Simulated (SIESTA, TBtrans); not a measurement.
# 5 atomic layers of GaAs(001), As-terminated, between Pd(100) leads (relaxed at zero bias, lead layers held): electron transport, first of a series, part 2 of 5

How does the conductance change along a series of junctions, the first being 5 atomic layers of GaAs(001), As-terminated, between Pd(100) leads (relaxed at zero bias, lead layers held)? The current runs along the third cell vector; the first and last atoms are layers of the leads.

SIESTA 5.4.2 and TBtrans 5.4.2; PBE, numerical atomic orbitals (DZP), PseudoDojo norm-conserving files converted to PSML; Green functions with half-infinite leads (the session's first sound run).

So far. Step 2 (Relaxation with the leads held): The path lists 4 of the run's 5 geometries; the energy of the last one is missing from the table. From the first geometry to the last the energy changes by -0.471 eV. Step 3 (One principal layer of the lead): SIESTA lists orbital radii in bohr. The longest on the lead's atoms, 7.50 bohr, is 3.97 Å, so two such orbitals overlap up to 7.94 Å; the nearest atoms of layers two apart are 10.05 Å apart.

In doubt: a PseudoDojo file used here is known to give poor structures and forces, which bears on pressures, cells, forces and phonons.

## Step 4: The junction at zero bias, 31 atoms, case layers 5

This step: PBE, numerical atomic orbitals (DZP), PseudoDojo norm-conserving files converted to PSML; periodic run of the junction (SIESTA 5.4.2).

System of this step: 5 atomic layers of GaAs(001), As-terminated, between Pd(100) leads as built, then relaxed. The cell holds 31 atoms: 26 Pd, 3 As and 2 Ga. Cell: a = 3.940 Å, b = 3.940 Å, c = 33.125 Å, α = 90.0°, β = 90.0°, γ = 90.0°. Regions: left electrode layer, 8 atoms (8 Pd); scattering region, 15 atoms (10 Pd, 3 As and 2 Ga); right electrode layer, 8 atoms (8 Pd). The structure's axis is c.

The junction runs as a periodic cell, and its Hamiltonian is saved for the transmission.

File DEV.fdf:

```
SystemLabel DEV
NumberOfAtoms 31
NumberOfSpecies 3
%block ChemicalSpeciesLabel
  1 46 Pd
  2 33 As
  3 31 Ga
%endblock ChemicalSpeciesLabel
LatticeConstant 1.0 Ang
%block LatticeVectors
  3.940000 0.000000 0.000000
  0.000000 3.940000 0.000000
  0.000000 0.000000 33.124943
%endblock LatticeVectors
AtomicCoordinatesFormat Ang
%block AtomicCoordinatesAndAtomicSpecies
  0.000000 0.000000 0.985000 1
  1.970000 1.970000 0.985000 1
  1.970000 0.000000 2.955000 1
  0.000000 1.970000 2.955000 1
  0.000000 0.000000 4.925000 1
  1.970000 1.970000 4.925000 1
  1.970000 0.000000 6.895000 1
  0.000000 1.970000 6.895000 1
  0.000000 -0.000000 8.894626 1
  1.970000 1.970000 8.851846 1
  1.970000 0.000000 10.816961 1
  0.000000 1.970000 10.934837 1
  0.000000 0.000000 12.475234 2
  1.970000 -0.000000 14.100623 3
  1.970000 1.970000 15.578561 2
  -0.000000 1.970000 17.055749 3
  -0.000000 -0.000000 18.681321 2
  1.970000 0.000000 20.220633 1
  -0.000000 1.970000 20.337931 1
  0.000000 -0.000000 22.260767 1
  1.970000 1.970000 22.302811 1
  1.970000 0.000000 24.266859 1
  0.000000 1.970000 24.255044 1
  0.000000 0.000000 26.229943 1
  1.970000 1.970000 26.229943 1
  1.970000 0.000000 28.199943 1
  0.000000 1.970000 28.199943 1
  0.000000 0.000000 30.169943 1
  1.970000 1.970000 30.169943 1
  1.970000 0.000000 32.139943 1
  0.000000 1.970000 32.139943 1
%endblock AtomicCoordinatesAndAtomicSpecies
XC.Functional GGA
XC.Authors PBE
PAO.BasisSize DZP
PAO.EnergyShift 0.01 Ry
PAO.SplitNorm 0.15
Mesh.Cutoff 300 Ry
ElectronicTemperature 300 K
Spin non-polarized
MaxSCFIterations 200
SCF.MustConverge true
SCF.DM.Tolerance 0.0001
SCF.H.Tolerance 0.001 eV
SCF.Mixer.Method Pulay
SCF.Mixer.Weight 0.05
SCF.Mixer.History 10
WriteMullikenPop 1
%block kgrid.MonkhorstPack
  8 0 0 0.0
  0 8 0 0.0
  0 0 2 0.0
%endblock kgrid.MonkhorstPack
%block TS.Elecs
  Left
  Right
%endblock TS.Elecs
%block TS.Elec.Left
  HS ELEC.TSHS
  DM-init bulk
  chemical-potential Left
  semi-inf-direction -A3
  electrode-position 1
  bulk true
  Eta 0.0001 eV
  Out-of-core true
  tbt.Out-of-core false
%endblock TS.Elec.Left
%block TS.Elec.Right
  HS ELEC.TSHS
  DM-init bulk
  chemical-potential Right
  semi-inf-direction +A3
  electrode-position end -1
  bulk true
  Eta 0.0001 eV
  Out-of-core true
  tbt.Out-of-core false
%endblock TS.Elec.Right
%block TS.ChemPots
  Left
  Right
%endblock TS.ChemPots
%block TS.ChemPot.Left
  mu V/2
  contour.eq
    begin
      C-Left
      T-Left
    end
%endblock TS.ChemPot.Left
%block TS.Contour.C-Left
  part circle
  from -110.0 eV + V/2 to -10 kT + V/2
  points 40
  method g-legendre
%endblock TS.Contour.C-Left
%block TS.Contour.T-Left
  part tail
  from prev to inf
  points 10
  method g-fermi
%endblock TS.Contour.T-Left
%block TS.ChemPot.Right
  mu -V/2
  contour.eq
    begin
      C-Right
      T-Right
    end
%endblock TS.ChemPot.Right
%block TS.Contour.C-Right
  part circle
  from -110.0 eV - V/2 to -10 kT - V/2
  points 40
  method g-legendre
%endblock TS.Contour.C-Right
%block TS.Contour.T-Right
  part tail
  from prev to inf
  points 10
  method g-fermi
%endblock TS.Contour.T-Right
TS.Elecs.Neglect.Principal true
TS.Contours.Eq.Pole 2.5 eV
%block TS.Contours.nEq
  neq
%endblock TS.Contours.nEq
%block TS.Contour.nEq.neq
  part line
  from -|V|/2 - 5 kT to |V|/2 + 5 kT
  delta 0.02 eV
  method mid-rule
%endblock TS.Contour.nEq.neq
Diag.ParallelOverK true
SaveElectrostaticPotential true
DM.UseSaveDM true
SolutionMethod diagon
TS.HS.Save true
```

On the command line:

```bash
$ OMP_NUM_THREADS=1 mpirun -n 4 siesta DEV.fdf > s0.scf0.out
```

The program printed:

```text
[set-up: chosen lines alone; mixer, timer, moment and ruler lines and repeats of a warning are left out throughout]
                           *  WELCOME TO SIESTA  *
reinit: Reading from file DEV.fdf
reinit: System Label: DEV
Semicore shell(s) with  8 electrons included in the valence for Pd
Semicore shell(s) with 10 electrons included in the valence for As
Semicore shell(s) with 10 electrons included in the valence for Ga
# WARNING: This information might be incomplete!
siesta: System type = bulk
initatomlists: Number of atoms, orbitals, and projectors:     31   584   558
redata: Spin configuration                          = none
redata: Mesh Cutoff                                 =   300.0000 Ry
redata: Max. number of SCF Iter                     =      200
Total number of electrons:   539.000000
siesta: k-grid: Number of k-points = 77
Attempting to read DM from file... Failed...
InitMesh: MESH = 48 x 48 x 360 = 829440
InitMesh: Mesh cutoff (required, used) =   300.000   326.435 Ry
[...]
iscf     Eharris(eV)        E_KS(eV)     FreeEng(eV)     dDmax    Ef(eV) dHmax(eV)
   scf:    1  -108195.368414  -108532.592493  -108532.712876  0.927878 -4.779008 72.027236
   scf:    2   -86478.700655  -101747.239443  -101747.300032  1.629559 -3.259472576.921233
   scf:    3  -106344.286448  -108416.967594  -108417.062825  1.464305 -4.433765 88.122684
   scf:    4  -108611.025501  -108642.161212  -108642.280197  0.201396 -4.663688  8.272416
   scf:    5  -108639.786509  -108642.187532  -108642.306723  0.013186 -4.668319  9.464638
   scf:    6  -108557.052553  -108618.558282  -108618.685605  0.095185 -4.735095 28.213020
   scf:    7  -108649.807826  -108646.009128  -108646.131943  0.051886 -4.728946  6.641465
   scf:    8  -108647.604787  -108647.036771  -108647.163313  0.033303 -4.806418  4.251549
   scf:    9  -108606.508870  -108632.999624  -108633.131804  0.086079 -4.966781 22.935829
   scf:   10  -108618.269762  -108626.266470  -108626.399701  0.035306 -5.036121 27.081096
   scf:   11  -108655.536850  -108645.254379  -108645.386440  0.036491 -5.061177  9.002417
   scf:   12  -108649.314628  -108647.750285  -108647.881234  0.016416 -5.079727  4.890296
   scf:   13  -108648.666879  -108648.334087  -108648.464386  0.011972 -5.088769  2.599975
   scf:   14  -108648.501760  -108648.475592  -108648.605787  0.007491 -5.090541  0.566323
   scf:   15  -108648.477914  -108648.480690  -108648.611198  0.007887 -5.092614  0.305076
   scf:   16  -108648.486758  -108648.484784  -108648.616021  0.010275 -5.094350  0.317480
   scf:   17  -108648.485785  -108648.487006  -108648.618702  0.003437 -5.094830  0.118958
   scf:   18  -108648.487104  -108648.487107  -108648.618858  0.000588 -5.094621  0.111693
   scf:   19  -108648.487259  -108648.487222  -108648.619043  0.000785 -5.094668  0.089009
   scf:   20  -108648.487258  -108648.487251  -108648.619133  0.000365 -5.094681  0.064138
   scf:   21  -108648.487273  -108648.487281  -108648.619199  0.000332 -5.094767  0.040238
   scf:   22  -108648.487282  -108648.487295  -108648.619240  0.000214 -5.094770  0.035526
   scf:   23  -108648.487228  -108648.487267  -108648.619297  0.000544 -5.094957  0.012343
   scf:   24  -108648.487174  -108648.487224  -108648.619312  0.000375 -5.095115  0.004008
   scf:   25  -108648.487214  -108648.487219  -108648.619313  0.000025 -5.095113  0.003897
   scf:   26  -108648.487202  -108648.487211  -108648.619315  0.000088 -5.095092  0.003736
   scf:   27  -108648.487214  -108648.487213  -108648.619314  0.000050 -5.095100  0.003809
   scf:   28  -108648.487194  -108648.487203  -108648.619316  0.000101 -5.095066  0.003399
   scf:   29  -108648.487185  -108648.487194  -108648.619317  0.000069 -5.095031  0.003009
   scf:   30  -108648.487187  -108648.487191  -108648.619317  0.000018 -5.095028  0.002924
   scf:   31  -108648.487182  -108648.487186  -108648.619317  0.000019 -5.095030  0.001762
   scf:   32  -108648.487181  -108648.487184  -108648.619317  0.000014 -5.095037  0.003061
   scf:   33  -108648.487177  -108648.487180  -108648.619317  0.000015 -5.095042  0.002276
   scf:   34  -108648.487168  -108648.487174  -108648.619317  0.000027 -5.095050  0.000779
SCF Convergence by DM+H criterion
max |DM_out - DM_in|         :     0.0000274706
max |H_out - H_in|      (eV) :     0.0007789216
SCF cycle converged after 34 iterations
[...]
siesta: E_KS(eV) =          -108648.4872
[...]
Max    0.204027    constrained
[...]
siesta: Final energy (eV):
siesta:  Band Struct. =  -17028.289354
siesta:       Kinetic =   41752.777395
siesta:       Hartree =   65908.557049
siesta:         Edftu =       0.000000
siesta:       Eso     =       0.000000
siesta:    Ext. field =       0.000000
siesta:         Exch. =  -17032.274366
siesta:         Corr. =   -1007.341289
siesta:     Bulk bias =       0.000000
siesta:   Exch.-corr. =  -18039.615655
siesta:  Ion-electron = -176183.205208
siesta:       Ion-ion =  -22087.000756
siesta:       Ekinion =       0.000000
siesta: D3 dispersion =       0.000000
siesta:         Total = -108648.487174
siesta:         Fermi =      -5.095050
siesta: Atomic forces (eV/Ang):
siesta:      1   -0.000000    0.000000    0.015592
siesta:      2   -0.000000   -0.000000    0.017551
siesta:      3    0.000000   -0.000000   -0.000190
siesta:      4    0.000000   -0.000000    0.008415
siesta:      5   -0.000000   -0.000000   -0.060277
siesta:      6    0.000000    0.000000    0.018991
siesta:      7    0.000000   -0.000000    0.037475
siesta:      8   -0.000000   -0.000000   -0.046144
siesta:      9    0.000000   -0.000000   -0.009621
siesta:     10   -0.000000   -0.000000    0.019603
siesta:     11    0.000000   -0.000000   -0.076031
siesta:     12    0.000000    0.000000   -0.021521
siesta:     13    0.000000   -0.000000    0.051636
siesta:     14   -0.000000   -0.000000   -0.197256
siesta:     15   -0.000000   -0.000000   -0.003843
siesta:     16   -0.000000   -0.000000    0.204027
siesta:     17    0.000000   -0.000000   -0.056089
siesta:     18   -0.000000   -0.000000    0.034477
siesta:     19   -0.000000   -0.000000    0.079829
siesta:     20   -0.000000    0.000000    0.015065
siesta:     21   -0.000000    0.000000   -0.021325
siesta:     22    0.000000   -0.000000   -0.009064
siesta:     23    0.000000    0.000000    0.009954
siesta:     24   -0.000000   -0.000000    0.062829
siesta:     25    0.000000   -0.000000   -0.016614
siesta:     26   -0.000000    0.000000   -0.012336
siesta:     27    0.000000   -0.000000   -0.001735
siesta:     28    0.000000   -0.000000   -0.005354
siesta:     29   -0.000000   -0.000000   -0.007418
siesta:     30   -0.000000    0.000000   -0.009510
siesta:     31    0.000000   -0.000000   -0.003798
siesta: ----------------------------------------
siesta:    Tot    0.000000   -0.000000    0.017320
[...]
WARNING: BASIS_ENTHALPY and BASIS_HARRIS_ENTHALPY files are deprecated. They will be removed in future releases.
[...]
Mulliken Atomic Populations:
Atom #   charge [q] valence [e]  Species
     1     0.000044   17.999956  Pd
     2    -0.001261   18.001261  Pd
     3     0.000551   17.999449  Pd
     4     0.001690   17.998310  Pd
     5     0.000458   17.999542  Pd
     6     0.000970   17.999030  Pd
     7    -0.000415   18.000415  Pd
     8     0.007869   17.992131  Pd
     9    -0.088926   18.088926  Pd
    10     0.003554   17.996446  Pd
    11     0.030836   17.969164  Pd
    12    -0.085978   18.085978  Pd
    13     0.287026   14.712974  As
    14    -0.459974   13.459974  Ga
    15     0.606877   14.393123  As
    16    -0.459974   13.459974  Ga
    17     0.286694   14.713306  As
    18    -0.085302   18.085302  Pd
    19     0.030122   17.969878  Pd
    20    -0.088942   18.088942  Pd
    21     0.003447   17.996553  Pd
    22     0.008273   17.991727  Pd
    23     0.000496   17.999504  Pd
    24    -0.000815   18.000815  Pd
    25    -0.000268   18.000268  Pd
    26     0.002333   17.997667  Pd
    27     0.002022   17.997978  Pd
    28    -0.000540   18.000540  Pd
    29    -0.001821   18.001821  Pd
    30     0.000442   17.999558  Pd
    31     0.000513   17.999487  Pd
--------------------
 Total    -0.000000
[...]
Job completed
Job completed
```

It took 11 min on 4 MPI ranks of Arm Neoverse V1, shared host; peak memory 1.6 GiB.

This step gave:

```yaml
free_energy: -108648.6193 eV
fermi_energy: -5.095 eV
orbitals: 584
lead_step: 0.01212 eV
```

This run is periodic; the leads' self-energies come in only at the next step. Counted from each run's Fermi level, the end layer's on-site energies lie 0.012 eV from those of the bulk electrode, a small step on average.

(Part 2 of 5 ends here.)

[Logs are printed without paths, hosts, clocks, repeated set-up lines and the standing remarks that a program may print on its own settings, such as how far it seeks lower states.]

[Hosts, paths, dates, database ids (printed as entryN), source tags and the programs' standing remarks are cut or masked in the printed files.]

[The hand estimate by Mott's formula is printed only where it lies within 25 % of the full integral.]
